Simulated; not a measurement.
**What other settings do to the phonons of KBr(001) slab, 2 layers**

Which inputs matter for the phonons of KBr(001) slab, 2 layers, and which break the run?

Program: an electronic-structure code. Level of theory: DFT LDA, scalar-relativistic, plane waves, PAW; PAW set soft_1. Results are calculated unless marked as measured.

Report form: the programs' logs are mostly left out.

### 1. Starting point

The cell holds 4 atoms: 2 Br and 2 K. Its edges and angles: a = 4.446 Å, b = 4.446 Å, c = 30.400 Å, α = 90.0°, β = 90.0°, γ = 90.0°. Vacuum lies along c.

### 2. Modes at Γ

The cell comes from relaxations at this level that are not shown. The zone centre comes first: it holds the modes that light can see, as far as symmetry allows. The response to a homogeneous field gives the Born charges and the dielectric tensor.

The input, input.yaml:

```yaml
crystal:
  lattice:
    - [3.1440845984, 3.1440845984, 0.0]
    - [-3.1440845984, 3.1440845984, 0.0]
    - [0.0, 0.0, 30.4000004]
  atoms:
    - { symbol: Br, position: [0.5, 0.5, 0.2150506481] }
    - { symbol: Br, position: [0.0, 0.0, 0.3211335554] }
    - { symbol: K, position: [0.0, 0.0, 0.2169980905] }
    - { symbol: K, position: [0.5, 0.5, 0.319186113] }
  periodic: [true, true, false]
kpoints:
  mp_grid: { grid: [4, 4, 1] }
hamiltonian:
  xc: lda
  pseudopotentials: { kind: paw, paw: { folder: soft_1 }, xc_functional: pbe }
scf:
  occupations: { method: fixed }
output:
  eigenvalues: true
phonons:
  method: dfpt
  dielectric: true
```

On the command line:

```console
> dft run input.yaml --threads 8 --pin off --max-ram 16384MiB --backend cpu --events-out ev --progress --plain --runs-dir out
```

Elapsed: 25 s, on 8 threads of AMD EPYC 7B13 (Zen 3), shared host; peak memory 1.3 GiB.

A gap read on the k-mesh alone can miss the band edges.

Numbers from this step:

| Property | Result |
| --- | --- |
| gap on the k-mesh | 4.471 eV |
| sum-rule residual before enforcement | 2.55e-4 eV/Å² |
| miss of the charge sum rule | 0.001075 e |
| estimated error of the dielectric tensor | 0.001804 |
| estimated error of the Born charges | 0.01086 e |
| point group | 4/mmm |
| area per atom | 4.943 Å² |
| highest optical mode at the zone centre (no LO-TO term) | 144.2 cm⁻¹ |
| lowest optical zone-centre mode | 32.38 cm⁻¹ |
| largest Born charge (third of the trace) | -0.8982 e |

Without the LO-TO term. Patterns of degenerate modes are one choice out of their space. Modes at Γ, with each element's share of the kinetic energy:

| mode | frequency (cm⁻¹) | symmetry | Br % | K % |
| --- | --- | --- | --- | --- |
| 1 | 0.0 | acoustic | 67 | 33 |
| 2 | 0.0 | acoustic | 67 | 33 |
| 3 | 0.0 | acoustic | 67 | 33 |
| 4 | 32.4 | Eg | 69 | 31 |
| 5 | 32.4 | Eg | 69 | 31 |
| 6 | 67.3 | A1g | 91 | 9 |
| 7 | 111.3 | A1g | 9 | 91 |
| 8 | 137.4 | A2u | 33 | 67 |
| 9 | 141.8 | Eu | 33 | 67 |
| 10 | 141.8 | Eu | 33 | 67 |
| 11 | 144.2 | Eg | 31 | 69 |
| 12 | 144.2 | Eg | 31 | 69 |

Displacements in mode 4 (32.4 cm⁻¹), the largest set to 1:
```
Br1  0.16  1.00  0.00
Br2 -0.16 -1.00  0.00
K3   0.15  0.95  0.00
K4  -0.15 -0.95  0.00
```

Displacements in mode 12 (144.2 cm⁻¹), the largest set to 1:
```
Br1 -0.15 -0.46  0.00
Br2  0.15  0.46  0.00
K3   0.32  1.00  0.00
K4  -0.32 -1.00  0.00
```

Before it was imposed, the acoustic sum rule was missed by 2.6e-4 eV/Å² and the charge sum rule by 0.0011 e. Small misses are needed for a sound result but don't prove that mesh and cutoff are converged. The lowest optical mode is real, 32.4 cm⁻¹.

### 3. Response at finite wavevector

Stability and thermal properties need the whole zone. Linear response on a 4×4×1 q mesh gives force constants as far as a supercell of that size would.

input.yaml: that of step 2 with these lines changed.

```diff
@@ -22,2 +22,7 @@
   method: dfpt
-  dielectric: true
+  dielectric: false
+  qmesh: [4, 4, 1]
+  temperatures: { t_max: 1000, t_step: 50 }
+  qpath:
+    path: [[0.0, 0.0, 0.0], [0.0, 0.5, 0.0], [0.5, 0.5, 0.0], [0.0, 0.0, 0.0]]
+    npoints: 10
```

It took 1.7 min on 8 threads; peak memory 1.7 GiB.

Numbers from this step:

| Item | Value |
| --- | --- |
| sum-rule residual before enforcement | 3.75e-5 eV/Å² |
| lowest frequency on the path | -1.639 cm⁻¹ |
| highest frequency on the path or at a solved wavevector | 170 cm⁻¹ |
| mean frequency | 94.8 cm⁻¹ |
| lowest mode on the q mesh (acoustic modes at Γ apart) | 17.21 cm⁻¹ |
| zero-point energy per atom | 17.62 meV |
| heat capacity at 300 K | 24.38 J/(mol atoms K) |
| vibrational entropy at 300 K | 48.38 J/(mol atoms K) |

Frequencies (cm⁻¹) solved at each irreducible wavevector; negative means imaginary. Frequencies by wavevector, by row:

```csv
q in reciprocal lattice units,star,mode 1,mode 2,mode 3,mode 4,mode 10,mode 11,mode 12
0 0 0,1,0,0,0,32.4,141.8,144.2,144.2
0 0.25 0,4,17.2,52.1,57.1,59.2,134.8,154.6,168.3
0 -0.5 0,2,38.9,38.9,85.2,85.2,117.9,155.1,155.1
0.25 0.25 0,4,21.7,35.4,50.4,53.7,144.9,146.2,147.8
0.25 -0.5 0,4,34.7,34.7,68.4,68.4,138.1,149.7,149.7
-0.5 -0.5 0,1,30.8,30.8,48.1,48.1,147.7,151.3,151.3
```

Symmetry leaves 6 wavevectors to solve. The lowest mode among them, the acoustic zeros apart, lies at q = (0, 0.25, 0) and is real, 17.2 cm⁻¹.

### 4. Test: Anderson mixing at beta 1.5

The change under test: Anderson mixing at beta 1.5. Strong mixing can keep the SCF from settling. Against the base run the input also has no q mesh and a cap on SCF iterations.

This step: DFT LDA, scalar-relativistic, plane waves, PAW.

input.yaml, the sections that differ from step 3:

```yaml
scf:
  occupations: { method: fixed }
  max_iter: 60
  mixing: { algorithm: anderson, beta: 1.5, ndim: 1, preconditioner: none }
phonons:
  method: dfpt
# crystal, kpoints, hamiltonian, output: as in step 3
```

Run time: 0.03 s. Hardware: 8 threads; peak memory 0.044 GiB.

The input was rejected at the start.

The program's message: “Error: invalid value for `scf.mixing.beta`: must be finite and in (0, 1]; got 1.5”

The fault put into the input: mixing far too strong.

### 5. Summary of results

| Property | Result |
| --- | --- |
| highest optical mode at the zone centre (no LO-TO term), base | 144 cm⁻¹ |
| lowest optical zone-centre mode, base | 32.4 cm⁻¹ |

**Reading.** With Anderson mixing at beta 1.5 the run was refused at the start: mixing far too strong. In a sheet or slab the interpolated bending branch near Γ is rough, since the rotational sum rule isn't imposed. The interpolation holds no dipole term, so the longitudinal optical branches lack the steep rise from Γ that a polar sheet shows. Dielectric tensors refer to the cell with its vacuum. The PAW files were made for PBE and serve the other functionals too. The starting cell was built on a prototype and not taken from a measurement. These are harmonic frequencies at zero temperature: anharmonic shifts, linewidths and thermal expansion are left out.

[Logs are printed without paths, hosts, clocks, repeated set-up lines and the standing remarks that a program may print on its own settings, such as how far it seeks lower states.]

[Hosts, paths, dates, database ids (printed as entryN), source tags and the programs' standing remarks are cut or masked in the printed files.]
